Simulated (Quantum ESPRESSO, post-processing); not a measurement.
# 1T-SnS2, 1 layer, rectangular cell, stepped through strain along the first axis, part 7 of 7

What law, if any, do the results for 1T-SnS2, 1 layer, rectangular cell follow against strain along the first axis?

Quantum ESPRESSO 7.5; plane-wave DFT, PBE, GBRV ultrasoft pseudopotentials.

So far. Step 9 (Relaxing the ions, 3 %): The relaxation lowers the energy by 1 meV an atom.

## (11) Relaxing the ions, 4 %

m8.relax.in

```
&control
  prefix = 'm8.relax'
  outdir = './out'
  pseudo_dir = './pseudo'
  nstep = 40
  forc_conv_thr = 0.0003
  calculation = 'relax'
  tstress = .true.
/
&system
  ibrav = 0
  nat = 6
  ntyp = 2
  ecutwfc = 50
  ecutrho = 250
  occupations = 'smearing'
  smearing = 'fd'
  degauss = 0.002
/
&electrons
  conv_thr = 1e-09
  mixing_beta = 0.4
  electron_maxstep = 120
  mixing_mode = 'plain'
/
&ions
/
ATOMIC_SPECIES
  S   32.0600  s_pbe_v1.4.uspp.F.UPF
  Sn  118.7100  sn_pbe_v1.4.uspp.F.UPF
CELL_PARAMETERS angstrom
  3.82624001864000 0.00000000000000 0.00000000000000
  0.00000000000000 6.37218144800000 0.00000000000000
  0.00000000000000 0.00000000000000 16.81516684300000
ATOMIC_POSITIONS crystal
  S   0.500000000000 0.166717881100 0.411624901900
  S   0.000000000100 0.666717886100 0.411624856900
  Sn  0.000000000000 0.000000000000 0.500000000000
  Sn  0.500000000000 0.500000000000 0.500000000000
  S   0.000000000000 0.333282113900 0.588375143100
  S   0.500000000000 0.833282118900 0.588375098100
K_POINTS automatic
  8 4 1 0 0 0
```

The run is started by

```console
> OMP_NUM_THREADS=1 mpirun -n 4 pw.x -nk 2 -in m8.relax.in > m8.relax.out
```

What it wrote:

```text
[banner, memory and clock lines left out]
Program PWSCF v.7.5 starts
[...]
Message from routine setup:
[...]
number of electrons       =        52.00
     number of Kohn-Sham states=           31
     kinetic-energy cutoff     =      50.0000  Ry
     charge density cutoff     =     250.0000  Ry
[...]
number of k points=    15  Fermi-Dirac smearing, width (Ry)=  0.0020
[...]
Dense  grid:   184771 G-vectors     FFT dimensions: (  40,  64, 160)
[...]
negative rho (up, down):  2.689E-04 0.000E+00
     Starting wfcs are   34 randomized atomic wfcs
[...]
negative rho (up, down):  9.686E-05 0.000E+00
[...]
estimated scf accuracy    <       1.12294432 Ry
[...]
negative rho (up, down):  1.986E-04 0.000E+00
[...]
estimated scf accuracy    <       0.16566092 Ry
[...]
negative rho (up, down):  3.215E-04 0.000E+00
[...]
estimated scf accuracy    <       0.02052470 Ry
[...]
negative rho (up, down):  4.054E-04 0.000E+00
[...]
estimated scf accuracy    <       0.00496903 Ry
[...]
negative rho (up, down):  4.406E-04 0.000E+00
[...]
estimated scf accuracy    <       0.00292803 Ry
[...]
negative rho (up, down):  4.599E-04 0.000E+00
[...]
estimated scf accuracy    <       0.00018839 Ry
[...]
negative rho (up, down):  4.653E-04 0.000E+00
[...]
estimated scf accuracy    <       0.00010198 Ry
[...]
negative rho (up, down):  4.682E-04 0.000E+00
[...]
estimated scf accuracy    <       0.00001665 Ry
[...]
negative rho (up, down):  4.700E-04 0.000E+00
[...]
estimated scf accuracy    <       0.00000077 Ry
[...]
negative rho (up, down):  4.709E-04 0.000E+00
[...]
estimated scf accuracy    <       0.00000040 Ry
[...]
negative rho (up, down):  4.716E-04 0.000E+00
[...]
estimated scf accuracy    <       0.00000028 Ry
[...]
negative rho (up, down):  4.720E-04 0.000E+00
[...]
estimated scf accuracy    <          2.4E-09 Ry
[...]
negative rho (up, down):  4.722E-04 0.000E+00
[...]
estimated scf accuracy    <          5.4E-09 Ry
[...]
negative rho (up, down):  4.725E-04 0.000E+00
[...]
the Fermi energy is    -1.8855 ev
!    total energy              =    -415.04321842 Ry
     estimated scf accuracy    <          1.1E-10 Ry
     smearing contrib. (-TS)   =      -0.00000000 Ry
     internal energy E=F+TS    =    -415.04321842 Ry
[...]
one-electron contribution =   -1329.40999836 Ry
     hartree contribution      =     678.08393828 Ry
     xc contribution           =    -119.72618670 Ry
     ewald contribution        =     356.00902836 Ry
     convergence has been achieved in  14 iterations
     negative rho (up, down):  4.725E-04 0.000E+00
[...]
Total force =     0.018636     Total SCF correction =     0.000029
[...]
negative rho (up, down):  4.725E-04 0.000E+00
[...]
negative rho (up, down):  4.739E-04 0.000E+00
[...]
negative rho (up, down):  4.735E-04 0.000E+00
[...]
estimated scf accuracy    <       0.00000748 Ry
[...]
negative rho (up, down):  4.733E-04 0.000E+00
[...]
estimated scf accuracy    <       0.00000140 Ry
[...]
negative rho (up, down):  4.731E-04 0.000E+00
[...]
estimated scf accuracy    <       0.00000016 Ry
[...]
negative rho (up, down):  4.730E-04 0.000E+00
[...]
estimated scf accuracy    <       0.00000002 Ry
[...]
negative rho (up, down):  4.730E-04 0.000E+00
[...]
estimated scf accuracy    <          2.1E-09 Ry
[...]
negative rho (up, down):  4.729E-04 0.000E+00
[...]
the Fermi energy is    -1.8628 ev
!    total energy              =    -415.04353187 Ry
     estimated scf accuracy    <          4.8E-10 Ry
     smearing contrib. (-TS)   =      -0.00000000 Ry
     internal energy E=F+TS    =    -415.04353187 Ry
[...]
one-electron contribution =   -1331.11235720 Ry
     hartree contribution      =     678.93153027 Ry
     xc contribution           =    -119.73587097 Ry
     ewald contribution        =     356.87316604 Ry
     convergence has been achieved in   6 iterations
     negative rho (up, down):  4.729E-04 0.000E+00
[...]
Total force =     0.014986     Total SCF correction =     0.000014
[...]
negative rho (up, down):  4.729E-04 0.000E+00
[...]
WARNING: bfgs curvature condition failed, Theta= 0.995
[...]
negative rho (up, down):  4.745E-04 0.000E+00
[...]
negative rho (up, down):  4.741E-04 0.000E+00
[...]
estimated scf accuracy    <       0.00000913 Ry
[...]
negative rho (up, down):  4.738E-04 0.000E+00
[...]
estimated scf accuracy    <       0.00000170 Ry
[...]
negative rho (up, down):  4.736E-04 0.000E+00
[...]
estimated scf accuracy    <       0.00000020 Ry
[...]
negative rho (up, down):  4.735E-04 0.000E+00
[...]
estimated scf accuracy    <       0.00000003 Ry
[...]
negative rho (up, down):  4.735E-04 0.000E+00
[...]
estimated scf accuracy    <          5.1E-09 Ry
[...]
negative rho (up, down):  4.734E-04 0.000E+00
[...]
estimated scf accuracy    <          1.1E-09 Ry
[...]
negative rho (up, down):  4.734E-04 0.000E+00
[...]
estimated scf accuracy    <          5.3E-11 Ry
[...]
negative rho (up, down):  4.734E-04 0.000E+00
[...]
the Fermi energy is    -1.8380 ev
!    total energy              =    -415.04379756 Ry
     estimated scf accuracy    <          6.2E-12 Ry
     smearing contrib. (-TS)   =      -0.00000000 Ry
     internal energy E=F+TS    =    -415.04379756 Ry
[...]
one-electron contribution =   -1332.98404866 Ry
     hartree contribution      =     679.86333437 Ry
     xc contribution           =    -119.74655757 Ry
     ewald contribution        =     357.82347430 Ry
     convergence has been achieved in   8 iterations
     negative rho (up, down):  4.734E-04 0.000E+00
[...]
Total force =     0.010932     Total SCF correction =     0.000002
[...]
negative rho (up, down):  4.734E-04 0.000E+00
[...]
negative rho (up, down):  4.758E-04 0.000E+00
[...]
negative rho (up, down):  4.751E-04 0.000E+00
[...]
estimated scf accuracy    <       0.00002084 Ry
[...]
negative rho (up, down):  4.746E-04 0.000E+00
[...]
estimated scf accuracy    <       0.00000381 Ry
[...]
negative rho (up, down):  4.743E-04 0.000E+00
[...]
estimated scf accuracy    <       0.00000051 Ry
[...]
negative rho (up, down):  4.742E-04 0.000E+00
[...]
estimated scf accuracy    <       0.00000006 Ry
[...]
negative rho (up, down):  4.741E-04 0.000E+00
[...]
estimated scf accuracy    <          5.9E-09 Ry
[...]
negative rho (up, down):  4.741E-04 0.000E+00
[...]
estimated scf accuracy    <          4.8E-10 Ry
[...]
negative rho (up, down):  4.741E-04 0.000E+00
[...]
estimated scf accuracy    <          8.0E-11 Ry
[...]
negative rho (up, down):  4.740E-04 0.000E+00
[...]
the Fermi energy is    -1.8005 ev
!    total energy              =    -415.04403962 Ry
     estimated scf accuracy    <          1.9E-11 Ry
     smearing contrib. (-TS)   =      -0.00000000 Ry
     internal energy E=F+TS    =    -415.04403962 Ry
[...]
one-electron contribution =   -1335.79064899 Ry
     hartree contribution      =     681.26055808 Ry
     xc contribution           =    -119.76264031 Ry
     ewald contribution        =     359.24869161 Ry
     convergence has been achieved in   8 iterations
     negative rho (up, down):  4.740E-04 0.000E+00
[...]
Total force =     0.004805     Total SCF correction =     0.000012
[...]
negative rho (up, down):  4.740E-04 0.000E+00
[...]
negative rho (up, down):  4.759E-04 0.000E+00
[...]
negative rho (up, down):  4.754E-04 0.000E+00
[...]
estimated scf accuracy    <       0.00001288 Ry
[...]
negative rho (up, down):  4.750E-04 0.000E+00
[...]
estimated scf accuracy    <       0.00000235 Ry
[...]
negative rho (up, down):  4.748E-04 0.000E+00
[...]
estimated scf accuracy    <       0.00000031 Ry
[...]
negative rho (up, down):  4.747E-04 0.000E+00
[...]
estimated scf accuracy    <       0.00000003 Ry
[...]
negative rho (up, down):  4.746E-04 0.000E+00
[...]
estimated scf accuracy    <          3.5E-09 Ry
[...]
negative rho (up, down):  4.746E-04 0.000E+00
[...]
estimated scf accuracy    <          1.7E-10 Ry
[...]
negative rho (up, down):  4.746E-04 0.000E+00
[...]
estimated scf accuracy    <          3.3E-11 Ry
[...]
negative rho (up, down):  4.745E-04 0.000E+00
[...]
the Fermi energy is    -1.7712 ev
!    total energy              =    -415.04409725 Ry
     estimated scf accuracy    <          7.1E-12 Ry
     smearing contrib. (-TS)   =      -0.00000000 Ry
     internal energy E=F+TS    =    -415.04409725 Ry
[...]
one-electron contribution =   -1337.99115502 Ry
     hartree contribution      =     682.35615550 Ry
     xc contribution           =    -119.77530595 Ry
     ewald contribution        =     360.36620822 Ry
     convergence has been achieved in   8 iterations
     negative rho (up, down):  4.745E-04 0.000E+00
[...]
Total force =     0.000031     Total SCF correction =     0.000004
[...]
negative rho (up, down):  4.745E-04 0.000E+00
[...]
```

Run time: 4.8 min. Hardware: 4 MPI ranks of Arm Neoverse V1, shared host; peak memory 1.1 GiB; 19 min of CPU time.

The steps of the relaxation:

```
step  energy less that of the first step (eV)  largest force (eV/Å)
   1                                   0.0000                0.2396
   2                                  -0.0043                0.1927
   3                                  -0.0079                0.1405
   4                                  -0.0112                0.0618
   5                                  -0.0120                0.0004
```

The atoms that moved most (Å):

```
atom     dx      dy      dz  length
  S5  0.000  -0.001  -0.025   0.025
  S2  0.000   0.001   0.025   0.025
  S6  0.000  -0.001  -0.025   0.025
  S1  0.000   0.001   0.025   0.025
```

The relaxed structure:

```xyz
6
Lattice="3.8262 0.0000 0.0000 0.0000 6.3722 0.0000 0.0000 0.0000 16.8152" Properties=species:S:1:pos:R:3
S     1.9131    1.0635    6.9464
S     0.0000    4.2496    6.9464
Sn    0.0000    0.0000    8.4076
Sn    1.9131    3.1861    8.4076
S     0.0000    2.1226    9.8688
S     1.9131    5.3087    9.8688
```

The relaxation lowers the energy by 2 meV an atom.

This step gave:

* free energy: -5646.9626 eV
* Fermi energy: -1.771 eV

## (12) Ground state, 4 %

m8.scf.in

```
&control
  prefix = 'm8.scf'
  outdir = './out'
  pseudo_dir = './pseudo'
  calculation = 'scf'
  tprnfor = .true.
/
&system
  ibrav = 0
  nat = 6
  ntyp = 2
  ecutwfc = 40
  ecutrho = 200
  occupations = 'smearing'
  smearing = 'fd'
  degauss = 0.002
  nbnd = 30
/
&electrons
  conv_thr = 1e-09
  mixing_beta = 0.4
  electron_maxstep = 120
  mixing_mode = 'plain'
/
ATOMIC_SPECIES
  S   32.0600  s_pbe_v1.4.uspp.F.UPF
  Sn  118.7100  sn_pbe_v1.4.uspp.F.UPF
CELL_PARAMETERS angstrom
  3.82624001864000 0.00000000000000 0.00000000000000
  0.00000000000000 6.37218144800000 0.00000000000000
  0.00000000000000 0.00000000000000 16.81516684300000
ATOMIC_POSITIONS crystal
  S   0.500000000000 0.166896166400 0.413102367700
  S   0.000000000100 0.666896242900 0.413102411400
  Sn  0.000000000000 0.000000000000 0.500000000000
  Sn  0.500000000000 0.500000000000 0.500000000000
  S   0.000000000000 0.333103757100 0.586897588600
  S   0.500000000000 0.833103833600 0.586897632300
K_POINTS automatic
  8 4 1 0 0 0
```

The run is started by

```console
> OMP_NUM_THREADS=1 mpirun -n 4 pw.x -nk 2 -in m8.scf.in > m8.scf.out
```

What it wrote:

```text
[banner, memory and clock lines left out]
Program PWSCF v.7.5 starts
[...]
Message from routine setup:
[...]
number of electrons       =        52.00
     number of Kohn-Sham states=           30
     kinetic-energy cutoff     =      40.0000  Ry
     charge density cutoff     =     200.0000  Ry
[...]
number of k points=    15  Fermi-Dirac smearing, width (Ry)=  0.0020
[...]
Dense  grid:   132233 G-vectors     FFT dimensions: (  36,  60, 144)
[...]
negative rho (up, down):  2.964E-04 0.000E+00
     Starting wfcs are   34 randomized atomic wfcs
[...]
negative rho (up, down):  6.540E-06 0.000E+00
[...]
estimated scf accuracy    <       1.14273775 Ry
[...]
negative rho (up, down):  5.227E-07 0.000E+00
[...]
estimated scf accuracy    <       0.16048806 Ry
[...]
negative rho (up, down):  1.165E-06 0.000E+00
[...]
estimated scf accuracy    <       0.02109461 Ry
[...]
negative rho (up, down):  3.620E-05 0.000E+00
[...]
estimated scf accuracy    <       0.00511840 Ry
[...]
negative rho (up, down):  4.659E-05 0.000E+00
[...]
estimated scf accuracy    <       0.00405872 Ry
[...]
negative rho (up, down):  5.897E-05 0.000E+00
[...]
estimated scf accuracy    <       0.00013901 Ry
[...]
negative rho (up, down):  6.221E-05 0.000E+00
[...]
estimated scf accuracy    <       0.00015206 Ry
[...]
negative rho (up, down):  6.499E-05 0.000E+00
[...]
estimated scf accuracy    <       0.00002794 Ry
[...]
negative rho (up, down):  6.709E-05 0.000E+00
[...]
estimated scf accuracy    <       0.00000028 Ry
[...]
negative rho (up, down):  6.821E-05 0.000E+00
[...]
estimated scf accuracy    <       0.00000030 Ry
[...]
negative rho (up, down):  6.896E-05 0.000E+00
[...]
estimated scf accuracy    <       0.00000024 Ry
[...]
negative rho (up, down):  7.009E-05 0.000E+00
[...]
the Fermi energy is    -1.7683 ev
!    total energy              =    -415.03134513 Ry
     estimated scf accuracy    <          7.1E-10 Ry
     smearing contrib. (-TS)   =      -0.00000000 Ry
     internal energy E=F+TS    =    -415.03134513 Ry
[...]
one-electron contribution =   -1337.98389207 Ry
     hartree contribution      =     682.36421319 Ry
     xc contribution           =    -119.77787447 Ry
     ewald contribution        =     360.36620821 Ry
     convergence has been achieved in  12 iterations
     negative rho (up, down):  7.009E-05 0.000E+00
[...]
Total force =     0.000109     Total SCF correction =     0.000015
[...]
```

Wall time 46 s (4 MPI ranks); peak memory 0.82 GiB.

Numbers from this step:

| Quantity | Value |
| --- | --- |
| free energy | -5646.7891 eV |
| Fermi energy | -1.768 eV |
| valence top, on the run's zero | -2.520 eV |
| conduction bottom, on the run's zero | -1.104 eV |
| gap by band count | 1.416 eV |

## (13) The series side by side

The series in one table, energies over the lowest:

```
strain along the first axis  energy (eV)  gap along the path (eV)  upper vacuum level over the valence top of the mesh (eV)  lower vacuum level over that top (eV)
                       -4 %       0.1289                    1.269                                                     6.485                                  6.485
                       -3 %       0.0780                    1.349                                                     6.568                                  6.568
                       -2 %       0.0410                    1.422                                                     6.645                                  6.645
                       -1 %       0.0162                    1.488                                                     6.716                                  6.716
                        0 %       0.0030                     1.55                                                     6.781                                  6.781
                        1 %       0.0000                     1.54                                                     6.842                                  6.842
                        2 %       0.0075                    1.529                                                     6.876                                  6.876
                        3 %       0.0238                    1.502                                                     6.888                                  6.888
                        4 %       0.0485                    1.469                                                     6.899                                  6.899
```

## (14) By hand

A parabola through the energies within ±2 % has E = 53.57 eV × ε² -0.832 eV × ε; for the curvature, over A = 23.444 Å² this is 53.57 × 2/23.444 × 16.02 = 73 N/m.

## (15) What came out

| Property | Result |
| --- | --- |
| in-plane stiffness along the strain | 73 N/m |
| gap along the path, at -4 % and at 4 % | 1.27, 1.47 eV |
| upper vacuum level over the valence top of the mesh, at -4 % and at 4 % | 6.49, 6.90 eV |
| lower vacuum level over that top, at -4 % and at 4 % | 6.49, 6.90 eV |

The series holds 9 members; in-plane stiffness along the strain: 73 N/m (PBE, GBRV ultrasoft). The energy is lowest at +0.8 % strain. From -4 % to 4 % the gap along the path goes from 1.27 to 1.47 eV by way of 1.55 at 0 %. From -4 % to 4 % the upper vacuum level over the valence top of the mesh rises from 6.49 to 6.90 eV. From -4 % to 4 % the lower vacuum level over that top rises from 6.49 to 6.90 eV. At 3 % and 4 % the SCF mesh finds a smaller gap than the path, which misses an edge there. Semilocal gaps are too small; the 1×1 cell can't ripple over many cells under compression as a free sheet would. No spin-orbit coupling.

[Logs are printed without paths, hosts, clocks, repeated set-up lines and the standing remarks that a program may print on its own settings, such as how far it seeks lower states.]

[Hosts, paths, dates, database ids (printed as entryN), source tags and the programs' standing remarks are cut or masked in the printed files.]

[Maps of the electrostatic potential energy from the unnamed code leave out the sawtooth potential of an applied field or a dipole correction, so their vacuum need not be flat; planar profiles and work functions include it.]
